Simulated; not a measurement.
# 1T-MnI2 monolayer in a perpendicular field

Wanted: the out-of-plane response of the 1T-MnI2 monolayer. A positive field points along +c.

Program: an electronic-structure code. Level of theory: plane-wave DFT, PBE-D3(BJ), built-in PAW. Results are calculated unless marked as measured.

Report form: the programs' logs are mostly left out.

## Step 1: The structure

The cell holds 3 atoms: 2 I and 1 Mn. Its edges and angles: a = 3.798 Å, b = 3.798 Å, c = 37.553 Å, α = 90.0°, β = 90.0°, γ = 120.0°. Vacuum lies along c.

## Step 2: Relaxation

The starting cell is a guess, so the in-plane lattice and the atoms are relaxed first, with the slab cut off from its images along the normal.

Contents of input.yaml:

```yaml
crystal:
  lattice:
    - [3.798453, 0.0, 0.0]
    - [-1.8992265, 3.2895567931, 0.0]
    - [0.0, 0.0, 37.5534382949]
  atoms:
    - { symbol: I, position: [0.6666666667, 0.3333333333, 0.456682551] }
    - { symbol: Mn, position: [0.0, 0.0, 0.5], spin: 4.0 }
    - { symbol: I, position: [0.3333333333, 0.6666666667, 0.543317449] }
  periodic: [true, true, false]
magnetization:
  spin_polarized: true
kpoints:
  mp_grid: { grid: [12, 12, 1] }
hamiltonian:
  xc: pbe
  dispersion: d3bj
scf:
  occupations: { method: fermi_dirac, width: 0.05 }
  convergence: { dr2_threshold: 1.0e-09 }
relax:
  f_tol: 0.004
  max_steps: 90
  cell: {}
output:
  write_potential: true
  write_density: true
  volumetric_format: npy
```

The run is started by

```sh
> dft run input.yaml --threads 2 --pin off --max-ram 3072MiB --backend cpu --events-out ev --progress --plain --runs-dir out
```

Run time: 6.1 min. Hardware: 2 threads of Intel Xeon at 2.50GHz (Skylake/Cascade Lake), shared host; peak memory 1.1 GiB; 11 min of CPU time.

The steps of the relaxation:

```csv
step,energy less that of the first step (eV),largest force component (eV/Å),volume (Å³)
1,0.0000,3.0271,469.24
2,-0.3037,0.3563,482.56
3,-0.4441,0.0922,520.04
4,-0.4536,0.1368,530.62
5,-0.4590,0.0742,538.64
6,-0.4600,0.0174,541.06
7,-0.4601,0.0014,540.68
8*,-0.4628,0.0011,540.68
```

Relaxation steps marked * repeat the geometry before them on a plane-wave basis chosen anew for their cell, so energy and pressure can jump there.

The run keeps the 12 symmetry operations that it works with, so distortions that break them were not tested.

```csv
cell as run,before,after,change
a (Å),3.798,4.077,+7.3 %
b (Å),3.798,4.077,+7.3 %
```

The atoms that moved most (Å, along periodic axes as changes of fractional coordinates times the final cell, across vacuum about the mean position):

```csv
atom,dx,dy,dz,length
I3,0.000,0.000,0.039,0.039
I1,0.000,0.000,-0.039,0.039
```

The relaxed structure:

```xyz
3
Lattice="4.0774 0.0000 0.0000 -2.0387 3.5311 0.0000 0.0000 0.0000 37.5534" Properties=species:S:1:pos:R:3
I     2.0387    1.1770   17.1108
Mn    0.0000    0.0000   18.7767
I     0.0000    2.3541   20.4426
```

This step gave:

- total moment: 5.000 μB
- site moments: 0.1078, 4.435, 0.1078 μB

Site moment by atom:

```csv
atom,site moment (μB)
I1,0.11
Mn2,4.44
I3,0.11
```

The lattice constant a goes from 3.798 to 4.077 Å.

## Step 3: Atoms held, field 0

A sawtooth potential applies the field, turning back in the middle of the vacuum. With the dipole correction the typed value is the field outside the slab. The induced dipole is small, so the SCF threshold is tight.

The cell differs from the one that the last finished run ended in (c 37.553 → 21.332 Å).

Contents of input.yaml:

```yaml
crystal:
  lattice:
    - [4.0773735014, 0.0, 0.0]
    - [-2.0386867507, 3.5311090329, 0.0]
    - [0.0, 0.0, 21.331778952]
  atoms:
    - { symbol: I, position: [0.6666666667, 0.3333333333, 0.4219057407], spin: 0.11 }
    - { symbol: Mn, position: [0.0, 0.0, 0.5], spin: 4.44 }
    - { symbol: I, position: [0.3333333333, 0.6666666667, 0.5780942593], spin: 0.11 }
magnetization:
  spin_polarized: true
kpoints:
  mp_grid: { grid: [12, 12, 1] }
  band_path:
    path: [[0, 0, 0], [0.5, 0, 0], [0.33333333, 0.33333333, 0], [0, 0, 0]]
    npoints: 16
hamiltonian:
  xc: pbe
  dispersion: d3bj
scf:
  occupations: { method: fermi_dirac, width: 0.02585 }
  convergence: { dr2_threshold: 1.0e-10 }
efield:
  axis: 3
  dipole_correction: true
  ramp_position: 0.97
  ramp_width: 0.06
  amplitude: 0
output:
  dos: { projected: true, e_range: [-6, 5] }
  write_potential: true
  write_density: true
  volumetric_format: npy
  elf: true
```

Wall time 79 s (2 threads); peak memory 0.82 GiB; 2.5 min of CPU time.

Numbers from this step:

```
gap on the k-mesh                 : 1.013 eV
dipole along the normal           : -7.36e-6 e·Å
gap along the path                : 1.013 eV
ionisation energy, upper face     : 5.308 eV
electron affinity, upper face     : 4.294 eV
gap, the smaller of path and mesh : 1.013 eV
```

Running mean over a fixed 2.5 Å (it still follows the layers) of the planar mean; the ramp of the sawtooth is left out. The electron's electrostatic potential energy less the Fermi level by z:

z (Å), electron's electrostatic potential energy less the Fermi level (eV) and a bar from the least value:
```
      3.0       4.81 ##############################
      3.5       4.81 ##############################
      4.0       4.81 ##############################
      4.5       4.81 ##############################
      5.0       4.81 ##############################
      5.5       4.80 ##############################
      6.0       4.76 ##############################
      6.5       4.62 #############################
      7.0       3.99 ###########################
      7.5       2.72 #######################
      8.0       1.40 ###################
      8.5      -0.12 ##############
      9.0      -1.65 ########
      9.5      -3.19 ###
     10.0      -3.90 #
     10.5      -4.16 
     11.0      -4.09 
     11.5      -3.75 #
     12.0      -2.74 #####
     12.5      -1.11 ##########
     13.0       0.39 ###############
     13.5       1.85 ####################
     14.0       3.16 ########################
     14.5       4.30 ############################
     15.0       4.69 ##############################
     15.5       4.78 ##############################
     16.0       4.80 ##############################
     16.5       4.81 ##############################
     17.0       4.81 ##############################
     17.5       4.81 ##############################
     18.0       4.81 ##############################
```

The density of states has structure finer than the step of the table below, so its rows give means over 0.25 eV, whole bins alone (the curve runs from -6 to 2.49 eV). Peaks (eV: height): total -4.540: 17.8, -3.960: 13.2, -3.850: 9.82, -2.940: 9.38, -2.550: 9.46, 1.220: 14.8, 1.310: 13.5; up -4.540: 16.4, -3.960: 12.5, -3.850: 9.10, -3.020: 5.99, -2.940: 6.86, -1.180: 5.42, -0.930: 5.81; down -4.320: 5.53, -2.750: 4.91, -2.550: 6.00, 0.840: 4.37, 1.220: 14.8, 1.310: 13.5, 1.580: 6.84.

Density of states against energy, zero at the Fermi level of the run, which the smearing sets inside the gap; means over each step; values in states/eV a cell:

```csv
energy (eV),total,up,down
-5.75,0,0,0
-5.50,0.357,0.357,0
-5.25,1.04,1.04,0
-5.00,1.88,1.51,0.368
-4.75,2.22,1.09,1.13
-4.50,5.38,3.75,1.63
-4.25,3.38,1.05,2.34
-4.00,6.69,5.58,1.11
-3.75,3.68,3.00,0.680
-3.50,2.23,1.53,0.706
-3.25,5.31,3.31,2.01
-3.00,6.89,4.87,2.02
-2.75,5.58,2.63,2.95
-2.50,7.13,2.81,4.32
-2.25,4.59,2.31,2.28
-2.00,2.35,0.980,1.37
-1.75,1.08,0.569,0.514
-1.50,0.500,0.174,0.326
-1.25,2.68,2.67,0.00502
-1.00,3.00,3.00,0
-0.75,2.05,2.05,0
-0.50,0.281,0.281,0
-0.25,0,0,0
0.00,0,0,0
0.25,0,0,0
0.50,0.504,0,0.504
0.75,2.37,0,2.37
1.00,2.21,0,2.21
1.25,6.81,0,6.81
1.50,1.39,0,1.39
1.75,4.85,0,4.85
2.00,1.63,0,1.63
2.25,0.250,0.250,0
```

Projected DOS per atom over height of the atomic layer and energy from the Fermi level. Layers: I Mn I from below.

Values in states/eV, 22 rows by 3 columns, each cell a mean:
```
0.05 0.21 0.05
0.23 1.91 0.23
0.23 2.17 0.23
0.08 4.76 0.08
0.03 2.23 0.03
0.00 0.22 0.00
0.00 0.00 0.00
0.03 0.02 0.03
0.78 0.65 0.78
0.89 0.98 0.89
0.30 0.05 0.30
0.83 0.21 0.83
2.07 1.10 2.07
2.11 2.25 2.11
1.49 3.37 1.49
0.72 1.24 0.72
1.36 2.89 1.36
1.30 0.81 1.30
1.38 0.79 1.38
0.63 0.52 0.63
0.19 0.19 0.19
0.00 0.00 0.00
```
Columns: height of the atomic layer (Å) from 9 to 12.3; rows upwards: energy from the Fermi level (eV) from -5.96 to 2.5.

Projected DOS per atom, spin up over height of the atomic layer and energy from the Fermi level. Layers: I Mn I from below.

Ten even steps from '_' (0.00 states/eV) to '@' (3.22 states/eV), each cell a mean:
```
______
______
______
______
______
______
______
______
::::::
::--::
______
..__..
::::::
..++..
..@@..
..--..
--%%--
__..__
::..::
......
______
______
```
Columns: height of the atomic layer (Å) from 9 to 12.3; rows upwards: energy from the Fermi level (eV) from -5.96 to 2.5.

Projected DOS per atom, spin down over height of the atomic layer and energy from the Fermi level. Layers: I Mn I from below.

Ten even steps from '_' (0.00 states/eV) to '@' (4.76 states/eV), each cell a mean:
```
______
__==__
__==__
__@@__
__==__
______
______
______
______
______
______
..__..
::__::
--__--
::__::
______
______
::__::
..__..
______
______
______
```
Columns: height of the atomic layer (Å) from 9 to 12.3; rows upwards: energy from the Fermi level (eV) from -5.96 to 2.5.

Deep bands are left out, so band numbers here count from the lowest band kept and differ from the log's. The electronic bands at the labelled points (eV, zero at the Fermi level of the run, which the smearing sets inside the gap; # counts the bands kept):

```csv
point,up #8,up #9,up #10,up #11,down #5,down #7,down #8,down #9
Γ,-1.50,-1.50,-0.50,-0.50,-1.36,0.83,0.83,0.95
halfway,-2.30,-1.97,-1.32,-0.68,-2.11,0.69,1.17,1.27
M,-2.82,-2.72,-0.93,-0.74,-2.53,0.51,1.23,1.29
halfway,-2.75,-2.59,-1.15,-0.98,-2.72,0.84,1.23,1.26
K,-2.64,-2.64,-1.19,-1.19,-2.64,1.06,1.24,1.24
halfway,-2.44,-2.07,-1.15,-1.02,-2.26,0.92,1.03,1.31
Γ,-1.50,-1.50,-0.50,-0.50,-1.36,0.83,0.83,0.95
```

Spin density in the ca plane at fractional y = 0.000, with atoms of Mn within 0.2 Å of it.

Ten even steps from '0' (0.0 e/Å³) to '9' (7.1 e/Å³), each cell a mean:
```
00000000000000000000000264100000000000000000
00000000000000000000000011000000000000000000
00000000000000000000000000000000000000000000
00000000000000000000000000000000000000000000
00000000000000000000000000000000000000000000
00000000000000000000000000000000000000000000
00000000000000000000000000000000000000000000
00000000000000000000000000000000000000000000
00000000000000000000000000000000000000000000
00000000000000000000000132000000000000000000
00000000000000000000000397100000000000000000
```
Columns run along c (16.0 Å, from fractional 0.09 to 0.84 of the cell), rows up along a (4.1 Å). Atoms in or near the plane, at fractional coordinates: Mn at (0.50, 0.00).

ELF of down spins in the ca plane at fractional y = 0.000, with atoms of Mn within 0.2 Å of it. It is the smooth field of the valence electrons, not physical close to the nuclei.

Ten even steps from '0' (0.00) to '9' (0.90), each cell a mean:
```
00000000000000000000001899500000000000000000
00000000000000000112320354113221000000000000
00000000000000002345663100256654210000000000
00000000000000124677786311578777531000000000
00000000000000136787777412577788752100000000
00000000000000246787777412577788753100000000
00000000000000135777787312578777642000000000
00000000000000013567775201377765421000000000
00000000000000001234441121135432100000000000
00000000000000000001111688301110000000000000
00000000000000000000002999600000000000000000
```
Columns run along c (16.0 Å, from fractional 0.09 to 0.84 of the cell), rows up along a (4.1 Å). Atoms in or near the plane, at fractional coordinates: Mn at (0.50, 0.00).

ELF in the ca plane at fractional y = 0.000, with atoms of Mn within 0.2 Å of it. It is the smooth field of the valence electrons, not physical close to the nuclei.

Values, 6 rows by 16 columns, each cell a mean:
```
0.00 0.00 0.00 0.00 0.00 0.01 0.06 0.14 0.43 0.43 0.14 0.06 0.01 0.00 0.00 0.00
0.00 0.00 0.00 0.00 0.01 0.11 0.43 0.53 0.21 0.21 0.53 0.43 0.11 0.01 0.00 0.00
0.00 0.00 0.00 0.00 0.02 0.30 0.70 0.71 0.36 0.36 0.71 0.70 0.30 0.02 0.00 0.00
0.00 0.00 0.00 0.00 0.02 0.26 0.67 0.70 0.33 0.33 0.70 0.67 0.26 0.02 0.00 0.00
0.00 0.00 0.00 0.00 0.00 0.06 0.29 0.39 0.21 0.21 0.39 0.29 0.06 0.00 0.00 0.00
0.00 0.00 0.00 0.00 0.00 0.01 0.03 0.10 0.52 0.52 0.10 0.03 0.01 0.00 0.00 0.00
```
Columns run along c (16.0 Å, from fractional 0.09 to 0.84 of the cell), rows up along a (4.1 Å). Atoms in or near the plane, at fractional coordinates: Mn at (0.50, 0.00).

The gap is 1.01 eV, with the valence edge 5.31 eV and the conduction edge 4.29 eV under the upper vacuum level. Spin-orbit coupling, left out in this run, matters for the bands of elements this heavy.

## Step 4: Atoms held, field 0.1 V/Å

input.yaml: that of step 3 with these lines changed.

```diff
@@ -25,7 +25,6 @@
   dipole_correction: true
-  ramp_position: 0.97
-  ramp_width: 0.06
-  amplitude: 0
+  ramp_position: 0.9297
+  ramp_width: 0.1406
+  amplitude: 0.1
 output:
-  dos: { projected: true, e_range: [-6, 5] }
   write_potential: true
@@ -33,2 +32 @@
   volumetric_format: npy
-  elf: true
```

Wall time 86 s (2 threads); peak memory 0.81 GiB; 2.7 min of CPU time.

The dipole is 0.0430 e·Å, and the gap 1.013 eV.

## Step 5: Single point, field -0.1 V/Å

input.yaml: that of step 4 with these lines changed.

```diff
@@ -27,3 +27,3 @@
   ramp_width: 0.1406
-  amplitude: 0.1
+  amplitude: -0.1
 output:
```

It took 91 s on 2 threads; peak memory 0.82 GiB; 2.8 min of CPU time.

The dipole is -0.0430 e·Å, and the gap 1.013 eV.

## Step 6: Response, atoms held

This step: plane-wave DFT, PBE-D3(BJ), built-in PAW; response to a field along the normal, atoms held.

The dipoles give the slope, and the difference of two potentials shows where the field is screened.

Numbers from this step:

```
equivalent conductor thickness p/(ε₀AE) : 5.411 Å
distance between the outer atoms        : 3.332 Å
```

Dipole of the cell against applied field:

```csv
applied field (V/Å),dipole of the cell (e·Å)
-0.1000,-0.0430
0.0000,-7.4e-6
0.1000,0.0430
```

The total moment stays at 5 μB for applied field from -0.1 to 0.1 V/Å.

Local field over the applied field, running mean. From the potentials at -0.1 and 0.1 V/Å; running mean over 2.5 Å. Local field over applied field against z:

```csv
z (Å),local field over applied field
4.15,0.999
4.44,0.999
4.89,0.996
5.18,0.992
5.63,0.980
5.93,0.963
6.22,0.935
6.67,0.859
6.96,0.783
7.26,0.692
7.70,0.540
8.00,0.436
8.44,0.290
8.74,0.210
9.04,0.155
9.48,0.121
9.78,0.119
10.07,0.121
10.52,0.122
10.81,0.122
11.26,0.121
11.55,0.119
11.85,0.121
12.30,0.155
12.59,0.210
12.89,0.290
13.33,0.436
13.63,0.540
14.07,0.692
14.37,0.783
14.67,0.859
15.11,0.935
15.41,0.963
15.70,0.980
16.15,0.992
16.44,0.996
16.89,0.999
17.18,0.999
```

Electrons, planar mean, per unit field. Table of induced electron density by z:

```csv
z (Å),induced electron density (e/Å³ per V/Å)
4.15,2.9e-6
4.44,5.9e-6
4.89,1.7e-5
5.18,3.4e-5
5.63,9.1e-5
5.93,1.7e-4
6.22,3.2e-4
6.67,7.6e-4
6.96,0.00130
7.26,0.00208
7.70,0.00330
8.00,0.00331
8.44,0.00154
8.74,0.00131
9.04,6.7e-4
9.48,-1.0e-4
9.78,-7.4e-4
10.07,-0.00129
10.52,-3.9e-4
10.81,3.9e-4
11.26,0.00129
11.55,7.4e-4
11.85,1.0e-4
12.30,-6.7e-4
12.59,-0.00131
12.89,-0.00154
13.33,-0.00331
13.63,-0.00330
14.07,-0.00208
14.37,-0.00130
14.67,-7.6e-4
15.11,-3.2e-4
15.41,-1.7e-4
15.70,-9.1e-5
16.15,-3.4e-5
16.44,-1.7e-5
16.89,-5.9e-6
17.18,-2.9e-6
```

By hand: between -0.1 and 0.1 V/Å the dipole changes by 0.08610 e·Å, a slope of 0.4305 e·Å²/V. A perfect conductor of thickness t has p = ε₀AEt, so t = 180.95 × 0.4305 / 14.398 = 5.41 Å (e/ε₀ = 180.95 V·Å, A in Å²).

The induced dipole is that of a conductor 5.41 Å thick.

## Step 7: Results

```
gap without field                          : 1.01 eV
ionisation energy, upper face              : 5.31 eV
electron affinity, upper face              : 4.29 eV
equivalent conductor thickness, atoms held : 5.41 Å
```

What this shows: The induced dipole equals that of a perfect conductor 5.41 Å thick, while the outer atoms lie 3.33 Å apart; an out-of-plane ε follows only once a thickness t is chosen, by 1 − 1/ε = 5.41 Å / t. The gap stays within 0.01 eV of 1.01 eV over the fields run, up to 0.1 V/Å in size. Semilocal functionals give gaps that are too small, and excitons are not included. The magnetic order is the one reached from the typed start; other orders were not compared. Spin-orbit coupling is left out, which matters for the bands of elements this heavy.

[Logs are printed without paths, hosts, clocks, repeated set-up lines and the standing remarks that a program may print on its own settings, such as how far it seeks lower states.]

[Hosts, paths, dates, database ids (printed as entryN), source tags and the programs' standing remarks are cut or masked in the printed files.]

[Maps of the electrostatic potential energy from the program leave out the sawtooth potential of an applied field or a dipole correction, so their vacuum need not be flat; planar profiles and work functions include it.]

[The density of states shown here was stored with 400 of the rows of the run's finer table, so its peaks can read low, often by over a quarter, or be missed, and its means over a window can be off by a tenth or more.]
